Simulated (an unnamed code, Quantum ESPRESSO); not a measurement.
# Zr(0001), 4 layers, one monolayer of F on fcc sites: vacuum level and surface dipole, part 2 of 6

Aim: the work function of each face of Zr(0001), 4 layers, one monolayer of F on fcc sites, and how it moves with functional, pseudopotentials and boundary condition.

Quantum ESPRESSO 7.5; plane-wave DFT, PBE, GBRV ultrasoft pseudopotentials; geometry and cross-check by the unnamed code with PAW datasets.

So far. Step 2 (Geometry from the unnamed code): The relaxation lowers the energy by 7 meV an atom. Held were the atoms numbered 1 and 2; the forces quoted are those on the free ones.

### Step 3. SCF with pw.x

A dipole correction (tefield, dipfield, eamp = 0) lets each face keep its own vacuum level; its ramp sits in the vacuum at emaxpos, and symmetry is switched off.

Level of this step: plane-wave DFT, PBE, GBRV ultrasoft pseudopotentials (Quantum ESPRESSO 7.5).

scf.in reads:

```
&control
  prefix = 'scf'
  outdir = './out'
  pseudo_dir = './pseudo'
  calculation = 'scf'
  tprnfor = .true.
  tefield = .true.
  dipfield = .true.
/
&system
  ibrav = 0
  nat = 5
  ntyp = 2
  ecutwfc = 40
  ecutrho = 200
  occupations = 'smearing'
  smearing = 'mv'
  degauss = 0.02
  edir = 3
  emaxpos = 0.97
  eopreg = 0.04
  eamp = 0.0
/
&electrons
  conv_thr = 1e-07
  mixing_beta = 0.4
  electron_maxstep = 120
  mixing_mode = 'local-TF'
/
ATOMIC_SPECIES
  Zr  91.2240  zr_pbe_v1.uspp.F.UPF
  F   18.9984  f_pbe_v1.4.uspp.F.UPF
CELL_PARAMETERS angstrom
  3.22999999998630 0.00000000000000 0.00000000000000
  1.61499999999315 2.79726205421187 0.00000000000000
  0.00000000000000 0.00000000000000 26.71808500000000
ATOMIC_POSITIONS crystal
  Zr  0.666666666667 0.666666666667 0.310651006600
  Zr  -0.000000000000 -0.000000000000 0.406941403200
  Zr  0.666666666667 0.666666666667 0.506566369332
  Zr  -0.000000000000 -0.000000000000 0.599867093058
  F   0.333333333333 0.333333333333 0.649603999526
K_POINTS automatic
  12 12 1 0 0 0
```

On the command line:

```
$ OMP_NUM_THREADS=1 mpirun -n 4 pw.x -nk 4 -in scf.in > scf.out
```

The log of the run:

```text
Program PWSCF v.7.5 starts
[citation notice left out]

     Parallel version (MPI & OpenMP), running on       4 processor cores
     Number of MPI processes:                 4
     Threads/MPI process:                     1

     MPI processes distributed on     1 nodes
[...]
Current dimensions of program PWSCF are:
     Max number of different atomic species (ntypx) = 10
     Max number of k-points (npk) =  40000
     Max angular momentum in pseudopotentials (lmaxx) =  4
     Presently no symmetry can be used with electric field

     K-points division:     npool     =       4
     Subspace diagonalization in iterative solution of the eigenvalue problem:
     a serial algorithm will be used

     G-vector sticks info
     --------------------
     sticks:   dense  smooth     PW     G-vecs:    dense   smooth      PW
     Sum         511     421    139                77813    55835   10527

     Using Slab Decomposition

     bravais-lattice index     =            0
     lattice parameter (alat)  =       6.1038  a.u.
     unit-cell volume          =    1629.0620 (a.u.)^3
     number of atoms/cell      =            5
     number of atomic types    =            2
     number of electrons       =        55.00
     number of Kohn-Sham states=           34
     kinetic-energy cutoff     =      40.0000  Ry
     charge density cutoff     =     200.0000  Ry
     scf convergence threshold =      1.0E-07
     mixing beta               =       0.4000
     number of iterations used =            8  local-TF  mixing
     Exchange-correlation=  SLA  PW   PBX  PBC
                           (   1   4   3   4   0   0   0)

     celldm(1)=   6.103815  celldm(2)=   0.000000  celldm(3)=   0.000000
     celldm(4)=   0.000000  celldm(5)=   0.000000  celldm(6)=   0.000000

     crystal axes: (cart. coord. in units of alat)
               a(1) = (   1.000000   0.000000   0.000000 )
               a(2) = (   0.500000   0.866025   0.000000 )
               a(3) = (   0.000000   0.000000   8.271853 )

     reciprocal axes: (cart. coord. in units 2 pi/alat)
               b(1) = (  1.000000 -0.577350  0.000000 )
               b(2) = (  0.000000  1.154701  0.000000 )
               b(3) = (  0.000000  0.000000  0.120892 )

     PseudoPot. # 1 for Zr read from file:
     ./pseudo/zr_pbe_v1.uspp.F.UPF
     Pseudo is Ultrasoft + core correction, Zval = 12.0
     Generated by new atomic code, or converted to UPF format
     Using radial grid of  887 points,  6 beta functions with:
                l(1) =   0
                l(2) =   0
                l(3) =   1
                l(4) =   1
                l(5) =   2
                l(6) =   2
     Q(r) pseudized with  6 coefficients,  rinner =    1.200   1.200   1.200
                                                       1.200   1.200

     PseudoPot. # 2 for F  read from file:
     ./pseudo/f_pbe_v1.4.uspp.F.UPF
     Pseudo is Ultrasoft, Zval =  7.0
     Generated by new atomic code, or converted to UPF format
     Using radial grid of  799 points,  4 beta functions with:
                l(1) =   0
                l(2) =   0
                l(3) =   1
                l(4) =   1
     Q(r) pseudized with  8 coefficients,  rinner =    0.950   0.950   0.950

     atomic species   valence    mass     pseudopotential
     Zr               12.00    91.22400     Zr( 1.00)
     F                 7.00    18.99840     F ( 1.00)

     No symmetry found

   Cartesian axes

     site n.     atom                  positions (alat units)
         1        Zr     tau(   1) = (   1.0000000   0.5773503   2.5696594  )
         2        Zr     tau(   2) = (   0.0000000   0.0000000   3.3661594  )
         3        Zr     tau(   3) = (   1.0000000   0.5773503   4.1902425  )
         4        Zr     tau(   4) = (   0.0000000   0.0000000   4.9620124  )
         5        F      tau(   5) = (   0.5000000   0.2886751   5.3734288  )

     number of k points=    74  Marzari-Vanderbilt smearing, width (Ry)=  0.0200
                       cart. coord. in units 2pi/alat
        k(    1) = (   0.0000000   0.0000000   0.0000000), wk =   0.0138889
        k(    2) = (   0.0000000   0.0962250   0.0000000), wk =   0.0277778
        k(    3) = (   0.0000000   0.1924501   0.0000000), wk =   0.0277778
        k(    4) = (   0.0000000   0.2886751   0.0000000), wk =   0.0277778
        k(    5) = (   0.0000000   0.3849002   0.0000000), wk =   0.0277778
        k(    6) = (   0.0000000   0.4811252   0.0000000), wk =   0.0277778
        k(    7) = (   0.0000000  -0.5773503   0.0000000), wk =   0.0138889
        k(    8) = (   0.0833333  -0.0481125   0.0000000), wk =   0.0277778
        k(    9) = (   0.0833333   0.0481125   0.0000000), wk =   0.0277778
        k(   10) = (   0.0833333   0.1443376   0.0000000), wk =   0.0277778
[...]
k(   74) = (  -0.5000000  -0.2886751   0.0000000), wk =   0.0138889

     Dense  grid:    77813 G-vectors     FFT dimensions: (  27,  27, 240)

     Smooth grid:    55835 G-vectors     FFT dimensions: (  25,  25, 216)

     Initial potential from superposition of free atoms

     starting charge      54.9914, renormalised to      55.0000

     negative rho (up, down):  2.342E-01 0.000E+00

     Adding external electric field

     Computed dipole along edir(3) :
        Dipole               -0.0107 Ry au,         -0.0272 Debye
        Dipole field         -0.0001 Ry au,

        Potential amp.        0.0080 Ry
        Total length         48.4703 bohr

     Starting wfcs are   56 randomized atomic wfcs

     Self-consistent Calculation

     iteration #  1     ecut=    40.00 Ry     beta= 0.40
     Davidson diagonalization with overlap
     ethr =  1.00E-02,  avg # of iterations =  2.0

     negative rho (up, down):  2.335E-01 0.000E+00

     Adding external electric field

     Computed dipole along edir(3) :
        Dipole               -0.0347 Ry au,         -0.0882 Debye
        Dipole field         -0.0003 Ry au,

        Potential amp.        0.0260 Ry
        Total length         48.4703 bohr

     total energy              =    -445.34938763 Ry
     estimated scf accuracy    <       3.24267928 Ry

     iteration #  2     ecut=    40.00 Ry     beta= 0.40
[...]
negative rho (up, down):  2.341E-01 0.000E+00

[...]
total energy              =    -445.32502346 Ry
     estimated scf accuracy    <       0.00291084 Ry

     iteration # 14     ecut=    40.00 Ry     beta= 0.40
[...]
negative rho (up, down):  2.386E-01 0.000E+00

[...]
Dipole                0.0161 Ry au,          0.0410 Debye
[...]
total energy              =    -445.32511997 Ry
     estimated scf accuracy    <       0.00142558 Ry

[...]
iteration # 17     ecut=    40.00 Ry     beta= 0.40
[...]
negative rho (up, down):  2.412E-01 0.000E+00

[...]
Dipole               -0.0035 Ry au,         -0.0089 Debye
[...]
total energy              =    -445.32508517 Ry
     estimated scf accuracy    <       0.00061296 Ry

     iteration # 18     ecut=    40.00 Ry     beta= 0.40
[...]
negative rho (up, down):  2.401E-01 0.000E+00

[...]
Dipole                0.0017 Ry au,          0.0042 Debye
[...]
total energy              =    -445.32506439 Ry
     estimated scf accuracy    <       0.00075153 Ry

     iteration # 19     ecut=    40.00 Ry     beta= 0.40
[...]
negative rho (up, down):  2.399E-01 0.000E+00

[...]
Dipole                0.0029 Ry au,          0.0075 Debye
[...]
total energy              =    -445.32508220 Ry
     estimated scf accuracy    <       0.00002418 Ry

     iteration # 20     ecut=    40.00 Ry     beta= 0.40
[...]
negative rho (up, down):  2.395E-01 0.000E+00

[...]
Dipole                0.0070 Ry au,          0.0178 Debye
[...]
total energy              =    -445.32510402 Ry
     estimated scf accuracy    <       0.00001537 Ry

     iteration # 21     ecut=    40.00 Ry     beta= 0.40
[...]
negative rho (up, down):  2.395E-01 0.000E+00

[...]
Dipole                0.0069 Ry au,          0.0175 Debye
[...]
total energy              =    -445.32510577 Ry
     estimated scf accuracy    <       0.00000542 Ry

     iteration # 22     ecut=    40.00 Ry     beta= 0.40
[...]
negative rho (up, down):  2.395E-01 0.000E+00

[...]
Dipole                0.0063 Ry au,          0.0159 Debye
[...]
total energy              =    -445.32510615 Ry
     estimated scf accuracy    <       0.00000039 Ry

     iteration # 23     ecut=    40.00 Ry     beta= 0.40
[...]
negative rho (up, down):  2.395E-01 0.000E+00

[...]
Dipole                0.0064 Ry au,          0.0163 Debye
[...]
total energy              =    -445.32510617 Ry
     estimated scf accuracy    <       0.00000024 Ry

     iteration # 24     ecut=    40.00 Ry     beta= 0.40
[...]
negative rho (up, down):  2.395E-01 0.000E+00

[...]
Dipole                0.0071 Ry au,          0.0181 Debye
[...]
End of self-consistent calculation

          k = 0.0000 0.0000 0.0000 (  6965 PWs)   bands (ev):

   -46.0520 -45.6785 -45.3402 -45.2509 -24.6281 -23.9273 -23.6860 -23.6860
   -23.4813 -23.3030 -23.3030 -23.1089 -23.0098 -23.0098 -22.9237 -22.9237
   -21.6716  -4.0826  -3.5596  -3.5596  -1.7479  -0.7136   0.2224   1.2813
     3.2441   3.7428   4.0101   4.1734   4.1734   4.2458   4.2458   4.3194
     4.4745   4.4749

          k = 0.0000 0.0962 0.0000 (  6947 PWs)   bands (ev):

   -46.0459 -45.6727 -45.3343 -45.2460 -24.6099 -23.9168 -23.7685 -23.6977
   -23.4711 -23.3462 -23.3141 -23.1127 -23.0461 -23.0212 -22.9681 -22.9330
   -21.6585  -4.0333  -3.6303  -3.5618  -1.5604  -0.5336   0.4089   1.3989
     3.1478   3.6313   3.7473   3.9298   4.0475   4.2975   4.3956   4.4139
     4.4712   4.5984

          k = 0.0000 0.1925 0.0000 (  6909 PWs)   bands (ev):

   -46.0291 -45.6569 -45.3179 -45.2327 -24.5652 -23.9600 -23.8796 -23.7294
   -23.5170 -23.4146 -23.3445 -23.1901 -23.1005 -23.0651 -23.0521 -22.9585
   -21.6325  -3.9522  -3.7603  -3.5700  -1.0438  -0.0587   0.8943   1.6685
     2.7719   3.2043   3.3200   3.5497   3.8083   4.2155   4.4711   4.6023
     4.8417   4.9316

          k = 0.0000 0.2887 0.0000 (  6931 PWs)   bands (ev):

   -46.0060 -45.6352 -45.2954 -45.2146 -24.5365 -24.1380 -23.8467 -23.7724
   -23.6691 -23.4540 -23.3857 -23.3292 -23.2127 -23.0938 -23.0921 -22.9934
   -21.6157  -4.0604  -3.7190  -3.5867  -0.3372   0.4949   1.3560   1.8519
     2.3415   2.7418   2.9291   3.2824   3.7555   4.0364   4.3050   4.7413
     5.0647   5.3258

          k = 0.0000 0.3849 0.0000 (  6944 PWs)   bands (ev):

   -45.9828 -45.6134 -45.2726 -45.1965 -24.6028 -24.2002 -23.8553 -23.8150
   -23.7993 -23.5351 -23.4565 -23.4265 -23.2661 -23.1348 -23.1181 -23.0283
   -21.6155  -4.2063  -3.6587  -3.6087   0.3061   0.8001   1.3249   1.7231
     2.1163   2.4485   2.8009   3.4584   3.8586   4.1669   4.2680   4.5783
     5.1686   5.9054

          k = 0.0000 0.4811 0.0000 (  6982 PWs)   bands (ev):

   -45.9657 -45.5974 -45.2557 -45.1833 -24.7089 -24.1806 -23.9580 -23.8458
   -23.8260 -23.5858 -23.5449 -23.4561 -23.2699 -23.1644 -23.1483 -23.0538
   -21.6241  -4.2968  -3.6487  -3.6279   0.6167   0.8237   1.0991   1.5594
     2.0323   2.3054   2.7411   3.5668   4.0843   4.4233   4.5076   4.7622
     5.1634   6.5889

[...]
the Fermi energy is     3.3801 ev

!    total energy              =    -445.32510618 Ry
     estimated scf accuracy    <       0.00000005 Ry
     smearing contrib. (-TS)   =      -0.00161585 Ry
     internal energy E=F+TS    =    -445.32349033 Ry

     The total energy is F=E-TS. E is the sum of the following terms:
     one-electron contribution =   -3450.44814775 Ry
     hartree contribution      =    1728.16852460 Ry
     xc contribution           =     -80.34268956 Ry
     ewald contribution        =    1357.29882199 Ry
     electric field correction =       0.00000039 Ry

     convergence has been achieved in  24 iterations

     negative rho (up, down):  2.395E-01 0.000E+00

     Forces acting on atoms (cartesian axes, Ry/au):

     atom    1 type  1   force =     0.00000000    0.00000010    0.01953952
     atom    2 type  1   force =     0.00000000    0.00000006   -0.01985058
     atom    3 type  1   force =    -0.00000013   -0.00000006    0.00100042
     atom    4 type  1   force =     0.00000012   -0.00000014   -0.00071326
     atom    5 type  2   force =    -0.00000000    0.00000003    0.00002390

     Total force =     0.027881     Total SCF correction =     0.001153

[...]
=------------------------------------------------------------------------------=
   JOB DONE.
=------------------------------------------------------------------------------=
[key lines of the parts left out:]
Dipole field          0.0001 Ry au,
```

Hardware: 4 MPI ranks of Intel Xeon Platinum 8375C at 2.90GHz (Ice Lake), shared host.

This step gave:

```
free energy             : -6058.9567 eV
Fermi energy            : 3.380 eV
dipole along the normal : 0.003768 e·Å
```

The run needed 24 iterations to bring the estimated error under 1e-07 Ry; the largest force on any atom, held or free, is 0.51 eV/Å.

### Step 4. Potential by pp.x

The vacuum level is read from the electrostatic potential (plot_num = 11), averaged over planes.

pot.in reads:

```
&inputpp
  prefix = 'scf'
  outdir = './out'
  filplot = 'pot.dat'
  plot_num = 11
/
```

On the command line:

```
$ OMP_NUM_THREADS=1 mpirun -n 4 pp.x -in pot.in > pot.out
```

The log of the run:

```text
[banner, memory and clock lines left out]
Program POST-PROC v.7.5 starts

          URL

     ./out/scf.save/

     IMPORTANT: XC functional enforced from input :
     Exchange-correlation= PBE
                           (   1   4   3   4   0   0   0)
     Any further DFT definition will be discarded
     Please, verify this is what you really want

     negative rho (up, down):  2.395E-01 0.000E+00

     Adding external electric field

     Computed dipole along edir(3) :
        Dipole                0.0071 Ry au,          0.0181 Debye
        Dipole field          0.0001 Ry au,

        Potential amp.       -0.0053 Ry
        Total length         48.4703 bohr

     Calling punch_plot, plot_num =  11

     Adding external electric field

     Computed dipole along edir(3) :
        Dipole                0.0071 Ry au,          0.0181 Debye
        Dipole field          0.0001 Ry au,

        Potential amp.       -0.0053 Ry
        Total length         48.4703 bohr

     Writing data to file  pot.dat
     Message from routine chdens:
     namelist plot not found or invalid, exiting
```

Hardware: 4 MPI ranks.

Read from the output:

```
work function of the upper face                                       : 4.103 eV
slope of the potential above                                          : 6.16e-6 eV/Å
upper vacuum line continued to the top atoms, over the Fermi level    : 4.103 eV
work function of the lower face                                       : 4.178 eV
slope of the potential below                                          : -9.54e-4 eV/Å
lower vacuum line continued to the bottom atoms, over the Fermi level : 4.173 eV
```

Electrostatic potential energy of an electron, with the sawtooth; zero at the Fermi level. The potential energy, planar mean by z:

z (Å), potential energy, planar mean (eV) and a bar from the least value:
```
      0.0        4.2 ##############################
      0.5        4.2 ##############################
      1.0        4.2 ##############################
      1.5        4.2 ##############################
      2.0        4.2 ##############################
      2.5        4.2 ##############################
      3.0        4.2 ##############################
      3.5        4.2 ##############################
      4.0        4.2 ##############################
      4.5        4.2 ##############################
      5.0        4.1 ##############################
      5.5        4.0 ##############################
      6.0        3.8 ##############################
      6.5        3.0 #############################
      7.0        0.9 ###########################
      7.5       -5.0 #####################
      8.0      -21.3 #####
      8.5      -23.9 ###
      9.0       -6.8 ###################
      9.5       -0.3 ##########################
     10.0       -3.0 #######################
     10.5      -18.2 ########
     11.0      -25.5 #
     11.5       -9.1 #################
     12.0       -0.5 #########################
     12.5       -1.2 #########################
     13.0      -12.3 ##############
     13.5      -26.4 #
     14.0      -14.7 ############
     14.5       -1.9 ########################
     15.0       -1.4 #########################
     15.5      -12.6 ##############
     16.0      -26.9 
     16.5      -15.8 ###########
     17.0       -6.8 ###################
     17.5       -5.5 #####################
     18.0        2.3 ############################
     18.5        3.9 ##############################
     19.0        4.1 ##############################
     19.5        4.1 ##############################
     20.0        4.1 ##############################
     20.5        4.1 ##############################
     21.0        4.1 ##############################
     21.5        4.1 ##############################
     22.0        4.1 ##############################
     22.5        4.1 ##############################
     23.0        4.1 ##############################
     23.5        4.1 ##############################
     24.0        4.1 ##############################
     24.5        4.1 ##############################
     25.0        4.1 ##############################
     25.5        4.1 ##############################
     26.0        4.1 ##############################
     26.5        4.1 ##############################
```

Electrostatic potential energy in the ca plane at fractional y = 0.667, with atoms of Zr within 0.2 Å of it. With pseudopotentials it is smooth inside the atoms' cores, unlike the true potential.

Ten even steps from '0' (-71 eV) to '9' (4 eV), each cell a mean:
```
57899988999864468999889999999999999999999999
03899999999720016999999999999999999999999999
02799999998600006899999999999999999999999999
04899999999720027999999999999999999999999999
67999988999875578999888999999999999999999999
89998877899998899998778999999999999999999999
99998777899999999988778899999999999999999999
89999878899988889998778999999999999999999999
```
Columns run along c (16.0 Å, from fractional 0.33 to 0.92 of the cell; values clipped at the 3rd and 97th percentile), rows up along a (3.2 Å). Atoms in or near the plane, at fractional coordinates: Zr at (0.51, 0.67).

The vacuum is flat to 1.0 meV/Å, so its level is well defined. Inside the slab the curve depends on the local part of the pseudopotentials; only the vacuum level has a meaning of its own.

[end of part 2 of 6]

[Logs are printed without paths, hosts, clocks, repeated set-up lines and the standing remarks that a program may print on its own settings, such as how far it seeks lower states.]

[Hosts, paths, dates, database ids (printed as entryN), source tags and the programs' standing remarks are cut or masked in the printed files.]

[Maps of the electrostatic potential energy from the unnamed code leave out the sawtooth potential of an applied field or a dipole correction, so their vacuum need not be flat; planar profiles and work functions include it.]
